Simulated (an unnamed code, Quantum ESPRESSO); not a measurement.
# Pools or plane waves? Four cores on 12 sheets

On four MPI ranks, is it better to split the k-points into pools or to split the plane waves?

**Method.** Quantum ESPRESSO 7.5, PBE; structures as built, not relaxed; open boundaries by ESM (bc1). The level is the vacuum level over the Fermi level, or over the highest filled level of the mesh where there is a gap. The pseudopotential set stands with each system; sheets are single layers. Efficiency is the time an iteration on one rank over four times that on four ranks.

What came out:

| system | one rank (s an iteration) | four pools (s) | one pool (s) | efficiency, four pools | efficiency, one pool | memory, four pools over one |
| --- | --- | --- | --- | --- | --- | --- |
| 1T-HfTe2 [GBRV] | 3.12 | 1.23 | 0.859 | 0.63 | 0.91 | 0.6 |
| 1T-MgBr2 [SG15] | 5.98 | 2.43 | 1.58 | 0.62 | 0.95 | 1.7 |
| 1T-PbI2 [SPMS] | 5.45 | 2.26 | 1.56 | 0.60 | 0.87 | 1.7 |
| 1T-PtSe2 [PseudoDojo] | 8.83 | 3.38 | 2.5 | 0.65 | 0.88 | 1.8 |
| 1T-SiS2 [GBRV] | 3.1 | 1.22 | 0.971 | 0.63 | 0.80 | 1.6 |
| 1T-SiSe2 [SPMS] | 4.15 | 1.55 | 1.45 | 0.67 | 0.71 | 1.4 |
| 1T-SnSe2 [SG15] | 7.16 | 2.52 | 1.78 | 0.71 | 1.01 | 1.9 |
| 1T-TiO2 [GBRV] | 2.46 | 0.835 | 0.67 | 0.74 | 0.92 | 1.1 |
| 1T-TiS2 [SSSP] | 7.39 | 2.49 | 2.03 | 0.74 | 0.91 | 1.1 |
| 1T-ZrS2 [SG15] | 3.65 | 1.68 | 1.18 | 0.54 | 0.77 | 1.5 |
| 1T-ZrSe2 [SG15] | 1.79 | 0.805 | 0.547 | 0.56 | 0.82 | 1.6 |
| 2H-CrTe2 [GBRV] | 2.14 | 0.892 | 0.597 | 0.60 | 0.90 | 1.2 |

**Reading.** Pools are faster on 0 of 12 systems; the median efficiency is 0.63 with four pools and 0.89 with one. Four pools take 1.6 times the memory in the median, since each holds its own grids.

What the numbers leave out: The hosts were shared and of several kinds, so single rows are rough. Why pools lose where they do (uneven shares of k-points, work that each pool repeats, memory traffic) was not examined. Magnetic sheets, graphene and its kin, series that mix a Fermi level with a valence top, and 2H sheets in mesh series are left out of these tables, since their level hangs on where the mesh or the smearing puts the zero.

Measured cost of this study's runs, whether or not they are used above (Quantum ESPRESSO's pw.x, SCF, PBE, 3 atoms), on shared hosts:

| formula | k-mesh | cutoff | hardware | runs | wall time |
| --- | --- | --- | --- | --- | --- |
| HfTe2 | 6×6×1 | 40 Ry | 4 MPI ranks of Intel Xeon 6975P-C (Granite Rapids) | 3 | 20 to 31 s each |
| HfTe2 | 6×6×1 | 40 Ry | 2 MPI ranks × 2 threads of Intel Xeon 6975P-C (Granite Rapids) | 2 | 35 to 56 s each |
| HfTe2 | 6×6×1 | 40 Ry | 4 threads of Intel Xeon 6975P-C (Granite Rapids) | 1 | 88 s |
| HfTe2 | 6×6×1 | 40 Ry | 2 MPI ranks of Intel Xeon 6975P-C (Granite Rapids) | 1 | 48 s |
| HfTe2 | 6×6×1 | 40 Ry | 1 thread of Intel Xeon 6975P-C (Granite Rapids) | 1 | 72 s |
| various | 6×6×1 to 12×12×1 | 40 Ry to 78 Ry | 4 MPI ranks of Arm Neoverse V2 | 18 | 14 to 47 s each |
| various | 6×6×1 to 12×12×1 | 40 Ry to 78 Ry | 2 MPI ranks × 2 threads of Arm Neoverse V2 | 12 | 24 s to 3 min each |
| various | 6×6×1 to 12×12×1 | 40 Ry to 78 Ry | 4 threads of Arm Neoverse V2 | 6 | 3.1 to 5.8 min each |
| various | 6×6×1 to 12×12×1 | 40 Ry to 78 Ry | 2 MPI ranks of Arm Neoverse V2 | 6 | 29 to 72 s each |
| various | 6×6×1 to 12×12×1 | 40 Ry to 78 Ry | 1 thread of Arm Neoverse V2 | 6 | 47 s to 1.8 min each |
| SiSe2 | 12×12×1 | 60 Ry | 4 MPI ranks of AMD EPYC 9R14 (Zen 4) | 3 | 39 to 42 s each |
| SiSe2 | 12×12×1 | 60 Ry | 2 MPI ranks × 2 threads of AMD EPYC 9R14 (Zen 4) | 2 | 48 s to 2.6 min each |
| SiSe2 | 12×12×1 | 60 Ry | 4 threads of AMD EPYC 9R14 (Zen 4) | 1 | 7.2 min |
| SiSe2 | 12×12×1 | 60 Ry | 2 MPI ranks of AMD EPYC 9R14 (Zen 4) | 1 | 59 s |
| SiSe2 | 12×12×1 | 60 Ry | 1 thread of AMD EPYC 9R14 (Zen 4) | 1 | 1.8 min |
| SnSe2; TiS2; ZrS2 | 6×6×1 to 12×12×1 | 45 Ry to 60 Ry | 4 MPI ranks of Arm Neoverse V1 | 9 | 26 to 69 s each |
| SnSe2; TiS2; ZrS2 | 6×6×1 to 12×12×1 | 45 Ry to 60 Ry | 2 MPI ranks × 2 threads of Arm Neoverse V1 | 6 | 34 s to 3.7 min each |
| SnSe2; TiS2; ZrS2 | 6×6×1 to 12×12×1 | 45 Ry to 60 Ry | 4 threads of Arm Neoverse V1 | 3 | 4.4 to 6.2 min each |
| SnSe2; TiS2; ZrS2 | 6×6×1 to 12×12×1 | 45 Ry to 60 Ry | 2 MPI ranks of Arm Neoverse V1 | 3 | 63 s to 2.2 min each |
| SnSe2; TiS2; ZrS2 | 6×6×1 to 12×12×1 | 45 Ry to 60 Ry | 1 thread of Arm Neoverse V1 | 3 | 93 s to 3.1 min each |
| ZrSe2 | 6×6×1 | 60 Ry | 4 MPI ranks of AMD EPYC 9R45 (Zen 5) | 3 | 19 to 30 s each |
| ZrSe2 | 6×6×1 | 60 Ry | 2 MPI ranks × 2 threads of AMD EPYC 9R45 (Zen 5) | 2 | 24 to 57 s each |
| ZrSe2 | 6×6×1 | 60 Ry | 4 threads of AMD EPYC 9R45 (Zen 5) | 1 | 2.4 min |
| ZrSe2 | 6×6×1 | 60 Ry | 2 MPI ranks of AMD EPYC 9R45 (Zen 5) | 1 | 37 s |
| ZrSe2 | 6×6×1 | 60 Ry | 1 thread of AMD EPYC 9R45 (Zen 5) | 1 | 50 s |
